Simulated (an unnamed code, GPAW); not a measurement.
# cyclohexane-1,4-dithiol between two Pt chains: relaxation, then transmission at several levels, part 2 of 4

How well does cyclohexane-1,4-dithiol between two Pt chains conduct once its atoms have relaxed, and how much do cheaper levels lose?

GPAW 26.7.0 and the unnamed code; unnamed-code plane waves; relaxation of the junction with the lead ends held (the session's first sound run).

So far. Step 2 (Relaxation): The relaxation lowered the energy of the cell by 2.46 eV.

## (3) Plane waves, PBE

Plane waves give the reference curve, free of the bias of atom-centred orbitals.

This step: unnamed-code plane waves; Landauer transmission by layers, zero bias (unnamed code).

input.yaml reads:

```yaml
crystal:
  lattice:
    - [12.7108962679, 0.0, 0.0]
    - [0.0, 13.4379377269, 0.0]
    - [0.0, 0.0, 44.0921795573]
  atoms:
    - { symbol: Pt, position: [0.5, 0.5, 0.0272157106] }
    - { symbol: Pt, position: [0.5, 0.5, 0.0816471319] }
    - { symbol: Pt, position: [0.5, 0.5, 0.1360785532] }
    - { symbol: Pt, position: [0.5, 0.5, 0.1905099744] }
    - { symbol: Pt, position: [0.5, 0.5, 0.2449413957] }
    - { symbol: Pt, position: [0.5, 0.5, 0.299372817] }
    - { symbol: Pt, position: [0.5876004, 0.43858762, 0.3431906217] }
    - { symbol: Pt, position: [0.5650762065, 0.5088204564, 0.3929023705] }
    - { symbol: S, position: [0.6409106943, 0.4869090447, 0.4359621799] }
    - { symbol: H, position: [0.4358663793, 0.5480246336, 0.4658783317] }
    - { symbol: H, position: [0.5457805505, 0.577178092, 0.4887723216] }
    - { symbol: C, position: [0.5570596651, 0.4339246234, 0.4667477061] }
    - { symbol: H, position: [0.50482427, 0.3785165617, 0.4562440552] }
    - { symbol: C, position: [0.4925575506, 0.5162876934, 0.4820307364] }
    - { symbol: H, position: [0.6914627017, 0.4387438643, 0.4966958446] }
    - { symbol: H, position: [0.6735477806, 0.3221643006, 0.4789246082] }
    - { symbol: C, position: [0.6313108203, 0.384267792, 0.4896500521] }
    - { symbol: C, position: [0.4333728936, 0.4778046327, 0.510284935] }
    - { symbol: H, position: [0.3906772184, 0.5396622406, 0.520985121] }
    - { symbol: H, position: [0.3738323939, 0.4227404834, 0.5032336762] }
    - { symbol: C, position: [0.5721884007, 0.3461501603, 0.5178986661] }
    - { symbol: H, position: [0.5608839241, 0.4852010151, 0.5432329378] }
    - { symbol: C, position: [0.5086082622, 0.429061066, 0.5331854626] }
    - { symbol: H, position: [0.5181323423, 0.2857630858, 0.5112653029] }
    - { symbol: H, position: [0.6287969146, 0.3138304441, 0.533960923] }
    - { symbol: S, position: [0.4264661475, 0.3749554457, 0.5641357574] }
    - { symbol: Pt, position: [0.4433574268, 0.4443610825, 0.6077779259] }
    - { symbol: Pt, position: [0.4937759409, 0.392295332, 0.6577791677] }
    - { symbol: Pt, position: [0.5, 0.5, 0.700627183] }
    - { symbol: Pt, position: [0.5, 0.5, 0.7550586043] }
    - { symbol: Pt, position: [0.5, 0.5, 0.8094900256] }
    - { symbol: Pt, position: [0.5, 0.5, 0.8639214468] }
    - { symbol: Pt, position: [0.5, 0.5, 0.9183528681] }
    - { symbol: Pt, position: [0.5, 0.5, 0.9727842894] }
kpoints:
  mp_grid: { grid: [1, 1, 2] }
hamiltonian:
  xc: pbe
scf:
  occupations: { method: fermi_dirac, width: 0.1 }
output:
  transmission:
    leads: [[0, 1]]
    e_range: [-2, 2]
    de: 0.025
    kmesh: [1, 1]
    reduced_basis: true
  write_potential: true
  write_density: true
  volumetric_format: npy
```

Run with:

```console
$ dft run input.yaml --threads 4 --pin off --max-ram 8192MiB --backend cpu --events-out ev --progress --plain --runs-dir out
```

Numbers of over 12 decimals in the logs are rounded to 6 here.

The log of the run:

```text
Engine: dft, aarch64-unknown-linux-gnu
Pseudopotentials: kind: paw
Pseudopotential: Pt, paw, valence charge 18, recommended cutoff 420 eV (normal), Pt.paw
Pseudopotential: S, paw, valence charge 6, recommended cutoff 420 eV (normal), S.paw
Pseudopotential: H, paw, valence charge 1, recommended cutoff 420 eV (normal), H.paw
Pseudopotential: C, paw, valence charge 4, recommended cutoff 420 eV (normal), C.paw
Functional definition: PBE
  parameter kappa = 0.804
  parameter beta = 0.066725
  exchange = pbe_x(kappa = kappa, mu = beta*pi^2/3)
  correlation = pbe_c(beta = beta)
Crystal: 34 atoms, lattice volume = 7531.307 Å³
Basis set: ecut = 420 eV, 147165 PW (Γ)
Bands: 201, of which v1, the nominal top of the filled ones, is band 167 counted from 1 (166 counted from 0)
Symmetry: 1 space group operations
Space group: P1 (ITA 1), of the structure as read, at distance tolerance 2.0e-4 Å
k-points: 2
Non-local potential: Pt, projectors of the file, l = 0: 3, l = 1: 2, l = 2: 2, l = 3: 1
Non-local potential: S, projectors of the file, l = 0: 2, l = 1: 2, l = 2: 2
Non-local potential: H, projectors of the file, l = 0: 2, l = 1: 1
Non-local potential: C, projectors of the file, l = 0: 2, l = 1: 2, l = 2: 1
PAW form: soft (Blöchl's): semilocal exchange-correlation on the pseudo side does not see the compensation charge
PAW one-centre angular grid: Pt, 590 points (default); XC on 64 Gauss nodes
PAW one-centre angular grid: S, 110 points (default); XC on 64 Gauss nodes
PAW one-centre angular grid: H, 110 points (default); XC on 64 Gauss nodes
PAW one-centre angular grid: C, 110 points (default); XC on 64 Gauss nodes
Initial density: superposition of atomic densities (neutral atoms: chi_scale 0, normalization atom), corrected by the library's trained network
Initial wavefunctions: pseudopotential atomic-orbital guess
Functional: x = pbe(κ = 0.804, μ = 0.219515), c = pbe(β = 0.066725)
SCF iter   1: F=—  HF=-203801.024579 eV  |F-HF|=—  |Δ(HF+E_count)|=         —  Δρ=1.28e-2  dr2=1.20e2  ethr=1.77e-3  ⟨swp⟩=17.5  Hψ=1795  notcnv=0  defer=22
preconditioner: auto → LDOS  [metal: Δε(μ)=0.062 eV  Ē_g=5.974 eV  σ=0.100 eV  W_gap=0.15  n_scr=558 (ndim 8)  ℏωp=6.1 eV  f_vac=0.859  D(μ)=39.44/eV (n_scr^D=98)  β→1.0]
SCF iter   2: F=—  HF=-203799.122535 eV  |F-HF|=—  |Δ(HF+E_count)|=    1.90e0  Δρ=6.02e-3  dr2=3.18e0  ethr=1.77e-3  ⟨swp⟩=4.0  Hψ=794  notcnv=0  defer=26
SCF iter   3: F=—  HF=-203799.123957 eV  |F-HF|=—  |Δ(HF+E_count)|=   1.42e-3  Δρ=1.37e-3  dr2=1.15e-1  ethr=9.53e-4  ⟨swp⟩=3.0  Hψ=632  notcnv=0  defer=26
SCF iter   4: F=—  HF=-203799.162602 eV  |F-HF|=—  |Δ(HF+E_count)|=   3.86e-2  Δρ=4.27e-4  dr2=2.37e-2  ethr=3.46e-5  ⟨swp⟩=2.0  Hψ=658  notcnv=0  defer=26
SCF iter   5: F=—  HF=-203799.172237 eV  |F-HF|=—  |Δ(HF+E_count)|=   9.64e-3  Δρ=1.98e-4  dr2=5.89e-3  ethr=7.11e-6  ⟨swp⟩=2.0  Hψ=476  notcnv=0  defer=26
SCF iter   6: F=—  HF=-203799.173978 eV  |F-HF|=—  |Δ(HF+E_count)|=   1.74e-3  Δρ=8.39e-5  dr2=1.15e-3  ethr=1.76e-6  ⟨swp⟩=2.5  Hψ=539  notcnv=0  defer=22
SCF iter   7: F=—  HF=-203799.174180 eV  |F-HF|=—  |Δ(HF+E_count)|=   2.02e-4  Δρ=4.49e-5  dr2=3.34e-4  ethr=3.44e-7  ⟨swp⟩=2.5  Hψ=503  notcnv=0  defer=22
SCF iter   8: F=—  HF=-203799.174353 eV  |F-HF|=—  |Δ(HF+E_count)|=   1.72e-4  Δρ=1.87e-5  dr2=5.25e-5  ethr=9.99e-8  ⟨swp⟩=1.5  Hψ=382  notcnv=0  defer=22
SCF iter   9: F=—  HF=-203799.174473 eV  |F-HF|=—  |Δ(HF+E_count)|=   1.20e-4  Δρ=7.23e-6  dr2=6.81e-6  ethr=1.57e-8  ⟨swp⟩=2.0  Hψ=436  notcnv=0  defer=22
SCF iter  10: F=—  HF=-203799.174486 eV  |F-HF|=—  |Δ(HF+E_count)|=   1.32e-5  Δρ=3.26e-6  dr2=1.42e-6  ethr=2.04e-9  ⟨swp⟩=2.0  Hψ=589  notcnv=0  defer=22
SCF iter  11: F=—  HF=-203799.174488 eV  |F-HF|=—  |Δ(HF+E_count)|=   2.02e-6  Δρ=1.59e-6  dr2=3.50e-7  ethr=4.26e-10  ⟨swp⟩=2.0  Hψ=479  notcnv=0  defer=22
SCF iter  12: F=—  HF=-203799.174490 eV  |F-HF|=—  |Δ(HF+E_count)|=   2.23e-6  Δρ=8.88e-7  dr2=1.26e-7  ethr=2.99e-11  ⟨swp⟩=44.5  Hψ=1500  notcnv=0
SCF iter  13: F=-203799.174491 eV  HF=-203799.174491 eV  |F-HF|=3.05e-7  |Δ(HF+E_count)|=   7.80e-7  Δρ=4.78e-7  dr2=3.43e-8  ethr=2.99e-11  ⟨swp⟩=5.0  Hψ=786  notcnv=0
SCF 1 converged in 13 iterations: F = -203799.174491 eV  dr2 = 3.43e-8
[...]
WARN: The input density's exchange-correlation potential varies sharply where the density is thin. Do not read a vacuum level from v_tot or v_xc, or from such a field of the output density. On a cell that repeats whose density bears no net charge and no dipole along the vacuum's axis use v_es (v_loc + v_h of the components); under efield.dipole_correction with no amplitude use v_es + v_field, which holds any external [...]
SCF converged after 13 iterations
the last check of whether an eigenvalue changes by more than its tolerance under the output density was not made (no_room)
Free energy (F): -203799.174491 eV
Harris-Foulkes:  -203799.174491 eV  (|F-HF|=3.05e-7)
Internal energy: -203798.095967 eV  (E = F + TS)
E sigma→0 (E₀):  -203798.635229 eV
Entropy (-TS):   -1.078524 eV (-31.721 meV/atom)
Fermi energy:    -4.715138 eV
--- Per-component energies (eV) ---
  E_band       = -10267.032904
  E_kinetic    = 11073.701657
  E_local      = -128291.832957  (includes V_loc(G=0)·N_el)
  E_nonlocal   = 3464.395983
  E_hartree    = 56813.527116
  E_xc         = -4713.744219
  E_vxc        = -5424.064969  (∫ρ·V_xc dr)
  E_paw        = -153085.674769  (= ΣΔE_a)
  E_vpaw       = -4716.271783  (= ΣTr[D̂ρ^β])
  E_aug_tail   = -0.010687  (compensation charges beyond the density's cutoff)
  E_ewald      = 10941.541909
  E_smearing   = -1.078524  (= −TS)
  E_closure    = 0.000000  (closes the sum)
  Σ components = -203799.174491   (vs F -203799.174491, Δ=0.00e0)
--- Band table (eV) ---
  k-point 0: bands = [... 163 lower, -4.9305, -4.9037, -4.8447, -4.7088, -4.6594, -4.6534, -4.5826, -4.5010, ... 30 higher]
  k-point 1: bands = [... 163 lower, -4.9364, -4.8832, -4.8334, -4.7423, -4.6603, -4.6415, -4.5864, -4.4948, ... 30 higher]
Error: transmission: the layers need 9.46 GiB and 6.86 GiB are left: raise the memory limit; a lower cutoff, a narrower range of energies or a smaller cross-section takes less, and so, most of all in a narrow cell, do fewer energies or wavevectors
```

It took 6.5 min on 4 threads of Arm Neoverse V2, shared host; peak memory 7.3 GiB.

The column dr2 measures how far the density is from self-consistency, as an energy; F and HF (Harris–Foulkes) agree once it is small.

The run ended with an error after its SCF cycle had converged; no result of it is taken.

The program's message: “Error: transmission: the layers need 9.46 GiB and 6.86 GiB are left: raise the memory limit; a lower cutoff, a narrower range of energies or a smaller cross-section takes less, and so, most of all in …”

## (4) GPAW, dzp

The script solves lead and junction separately, takes H and S in the orbital basis, and joins semi-infinite leads through their self-energies; the dzp basis is the working standard.

This step: GPAW LCAO, PAW setups; Landauer transmission from Green's functions with principal layers (ASE), zero bias (GPAW 26.7.0).

run.py reads:

```python
import json
import numpy as np
from ase import Atoms
from ase.transport.calculators import TransportCalculator
from gpaw import GPAW, FermiDirac
from gpaw.lcao.tools import get_lcao_hamiltonian
from scipy.linalg import eigh

# The junction with lead layers at both ends, along the third cell vector
device = Atoms(
    ['Pt', 'Pt', 'Pt', 'Pt', 'Pt', 'Pt', 'Pt', 'Pt', 'S', 'H', 'H', 'C', 'H', 'C', 'H', 'H', 'C', 'C', 'H', 'H', 'C', 'H', 'C', 'H', 'H', 'S', 'Pt', 'Pt', 'Pt', 'Pt', 'Pt', 'Pt', 'Pt', 'Pt'],
    positions=[
        [6.35545, 6.71897, 1.20000],
        [6.35545, 6.71897, 3.60000],
        [6.35545, 6.71897, 6.00000],
        [6.35545, 6.71897, 8.40000],
        [6.35545, 6.71897, 10.80000],
        [6.35545, 6.71897, 13.20000],
        [7.46893, 5.89371, 15.13202],
        [7.18263, 6.83750, 17.32392],
        [8.14655, 6.54305, 19.22252],
        [5.54025, 7.36432, 20.54159],
        [6.93736, 7.75608, 21.55104],
        [7.08073, 5.83105, 20.57992],
        [6.41677, 5.08648, 20.11679],
        [6.26085, 6.93784, 21.25379],
        [8.78911, 5.89581, 21.90040],
        [8.56140, 4.32922, 21.11683],
        [8.02453, 5.16377, 21.58974],
        [5.50856, 6.42071, 22.49957],
        [4.96586, 7.25195, 22.97137],
        [4.75174, 5.68076, 22.18867],
        [7.27303, 4.65154, 22.83528],
        [7.12934, 6.52010, 23.95232],
        [6.46487, 5.76570, 23.50931],
        [6.58593, 3.84007, 22.54280],
        [7.99257, 4.21723, 23.54350],
        [5.42077, 5.03863, 24.87398],
        [5.63547, 5.97130, 26.79825],
        [6.27633, 5.27164, 29.00292],
        [6.35545, 6.71897, 30.89218],
        [6.35545, 6.71897, 33.29218],
        [6.35545, 6.71897, 35.69218],
        [6.35545, 6.71897, 38.09218],
        [6.35545, 6.71897, 40.49218],
        [6.35545, 6.71897, 42.89218]],
    cell=[[12.7109, 0.0, 0.0], [0.0, 13.43794, 0.0], [0.0, 0.0, 44.09218]],
    pbc=True)

# One principal layer of the lead: the first 5 atoms of the device
lead = Atoms(
    ['Pt', 'Pt', 'Pt', 'Pt', 'Pt'],
    positions=[
        [6.35545, 6.71897, 1.20000],
        [6.35545, 6.71897, 3.60000],
        [6.35545, 6.71897, 6.00000],
        [6.35545, 6.71897, 8.40000],
        [6.35545, 6.71897, 10.80000]],
    cell=[[12.7109, 0.0, 0.0], [0.0, 13.43794, 0.0], [0.0, 0.0, 12.0]],
    pbc=True)

settings = dict(mode='lcao', basis='dzp', xc='PBE', h=0.2,
                occupations=FermiDirac(0.1), maxiter=250,
                mixer=dict(beta=0.1, nmaxold=8, weight=100.0),
                convergence=dict(density=0.0001))
energies = np.arange(-2, 2 + 1e-9, 0.025)
eta = 0.0001
n1, n2 = 1, 1
# k and -k transmit alike, so half of the mesh across the current serves
mesh = [(i, j) for i in range(n1) for j in range(n2) if (i, j) <= (-i % n1, -j % n2)]
weights = np.array([1 if (i, j) == (-i % n1, -j % n2) else 2 for i, j in mesh]) / (n1 * n2)

# [... helper functions left out ...]
fermi_lead = ground_state(lead, (1, 1, 10), 'lead.txt')
fermi_device = ground_state(device, (1, 1, 2), 'device.txt')
# [... loop over the mesh left out, but for ...]
        # Shift the lead onto the potential of the device's first layer
        shift = ((H[:, 0, 0] - H0[:, 0, 0]) / S0[0, 0]).real.mean()
# [...]
kT = 8.617333e-5 * 300
bias = [0.1, 0.2, 0.5, 1.0, 1.5, 2.0]
# [... integrals and printing left out ...]
```

Run with:

```console
$ OMP_NUM_THREADS=1 OPENBLAS_NUM_THREADS=1 python run.py
```

The log of the run:

```text
basis functions: device 586, principal layer 135
Fermi level: lead -5.2451 eV, device -4.8795 eV; lead shifted by -0.0161 eV
largest coupling past the next layer 8.09e-06 eV, largest misfit of the first layer 0.097 eV
  E-E_F (eV)   T (one spin)  [channel counts left out]
    -2.000    3.1055e-02
    -1.975    3.0818e-02
    -1.950    3.0790e-02
    -1.925    3.1086e-02
    -1.900    3.1861e-02
    -1.875    3.3325e-02
    -1.850    3.5771e-02
    -1.825    3.9627e-02
    -1.800    4.5538e-02
    -1.775    5.4517e-02
    -1.750    6.8209e-02
    -1.725    8.9406e-02
    -1.700    1.2305e-01
    -1.675    1.7822e-01
    -1.650    2.6890e-01
    -1.625    3.5851e-01
[...]
1.825    6.9391e-05
     1.850    6.8679e-05
     1.875    6.8084e-05
     1.900    6.7605e-05
     1.925    6.7239e-05
     1.950    6.6988e-05
     1.975    6.6852e-05
     2.000    6.6834e-05
conductance at 300 K: 0.1282 G0 a cell; thermopower -1.356 uV/K
current from the zero-bias T(E) at 0.1 V: 0.98055 uA
current from the zero-bias T(E) at 0.2 V: 1.8868 uA
current from the zero-bias T(E) at 0.5 V: 3.7154 uA
current from the zero-bias T(E) at 1.0 V: 5.2958 uA
current from the zero-bias T(E) at 1.5 V: 6.6936 uA
current from the zero-bias T(E) at 2.0 V: 8.9593 uA
```

This step gave:

```
conductance                                    : 0.1282 G₀
largest coupling past the next principal layer : 8.09e-6 eV
largest misfit of the first principal layer    : 0.09746 eV
shift that aligns the lead                     : -0.01609 eV
basis functions of the junction                : 586
basis functions of a principal layer           : 135
transmission at the Fermi level (one spin)     : 0.1327
```

One spin. Transmission, zone mean against energy, zero at the Fermi level:

energy (eV), transmission, zone mean and a bar:
```
   -2.000      0.031 ##
   -1.900      0.032 ##
   -1.800      0.046 ##
   -1.700      0.123 ######
   -1.625      0.359 ##################
   -1.600      0.202 ##########
   -1.500      0.077 ####
   -1.400      0.015 #
   -1.300      0.009 
   -1.200      0.022 #
   -1.100      0.265 #############
   -1.050      0.606 ##############################
   -1.000      0.277 ##############
   -0.900      0.084 ####
   -0.800      0.064 ###
   -0.700      0.071 ####
   -0.600      0.073 ####
   -0.500      0.072 ####
   -0.400      0.083 ####
   -0.300      0.055 ###
   -0.200      0.076 ####
   -0.100      0.109 #####
    0.000      0.133 #######
    0.100      0.116 ######
    0.200      0.063 ###
    0.300      0.031 ##
    0.400      0.004 
    0.500      0.001 
    0.600      0.000 
    0.700      0.000 
    0.800      0.000 
    0.900      0.000 
    1.000      0.000 
    1.100      0.000 
    1.200      0.000 
    1.300      0.000 
    1.400      0.000 
    1.500      0.000 
    1.600      0.000 
    1.700      0.000 
    1.800      0.000 
    1.900      0.000 
    2.000      0.000
```

Not self-consistent under bias; the bias window is split evenly. The current through one cell, from the zero-bias transmission by bias:

```tsv
bias (V)	current through one cell, from the zero-bias transmission (μA)
0.100	0.981
0.200	1.89
0.500	3.72
1.000	5.30
1.500	6.69
2.000	8.96
```

The transmission of the three most open eigenchannels by energy, zero at the Fermi level:

```tsv
energy (eV)	channel 1	channel 2	channel 3
-2.000	0.0259	0.00511	1.4e-6
-1.900	0.0245	0.00737	1.9e-6
-1.800	0.0388	0.00675	3.1e-6
-1.700	0.119	0.00377	8.4e-6
-1.600	0.195	0.00673	1.4e-5
-1.500	0.0696	0.00707	9.5e-5
-1.400	0.0104	0.00441	1.3e-4
-1.300	0.00842	9.6e-4	1.4e-5
-1.200	0.0190	0.00265	1.3e-5
-1.100	0.263	0.00196	1.8e-5
-1.000	0.273	0.00428	4.6e-5
-0.900	0.0767	0.00719	1.1e-4
-0.800	0.0543	0.00959	1.3e-4
-0.700	0.0593	0.0116	1.3e-4
-0.600	0.0605	0.0121	1.4e-4
-0.500	0.0586	0.0131	1.8e-4
-0.400	0.0774	0.00578	1.6e-4
-0.300	0.0492	0.00572	9.1e-5
-0.200	0.0576	0.0183	6.7e-8
-0.100	0.105	0.00389	3.1e-7
0.000	0.132	5.1e-4	4.0e-7
0.100	0.116	1.3e-4	3.1e-7
0.200	0.0627	4.6e-5	1.8e-7
0.300	0.0308	2.1e-5	3.0e-11
0.400	0.00443	1.2e-5	4.7e-9
0.500	0.00113	6.8e-6	6.8e-9
0.600	4.3e-4	3.9e-6	5.2e-9
0.700	2.3e-4	7.4e-7	8.9e-10
0.800	4.1e-4	3.2e-12	0
0.900	3.5e-4	5.0e-12	0
1.000	2.7e-4	6.1e-12	0
1.100	2.0e-4	6.7e-12	0
1.200	1.6e-4	7.1e-12	0
1.300	1.3e-4	7.4e-12	0
1.400	1.1e-4	7.6e-12	0
1.500	9.2e-5	8.0e-12	0
1.600	8.2e-5	8.5e-12	0
1.700	7.5e-5	9.2e-12	0
1.800	7.0e-5	1.0e-11	0
1.900	6.8e-5	1.1e-11	0
2.000	6.7e-5	1.3e-11	0
```

Couplings past the next layer reach 8.1e-6 eV, small enough to drop; the matrix elements of the cell's first layer differ from the bulk lead's by up to 0.097 eV. That layer keeps its own values in the calculation, and only beyond it is the lead taken as perfect. The Fermi levels of lead and junction count from different zeros of potential, one for each periodic cell; with both set to zero, the small remaining shift is what aligns them. Without spin-orbit coupling, which is large for these atoms, channel counts and T are those of the scalar-relativistic bands. By hand: G = 0.1282 × 77.48 μS = 9.93 μS, a resistance of 101 kΩ; at 0.1 V a linear junction would pass 0.993 μA, and the integral over the bias window gives 0.981 μA.

(Continued in part 3 of 4.)

[Logs are printed without paths, hosts, clocks, repeated set-up lines and the standing remarks that a program may print on its own settings, such as how far it seeks lower states.]

[Hosts, paths, dates, database ids (printed as entryN), source tags and the programs' standing remarks are cut or masked in the printed files.]
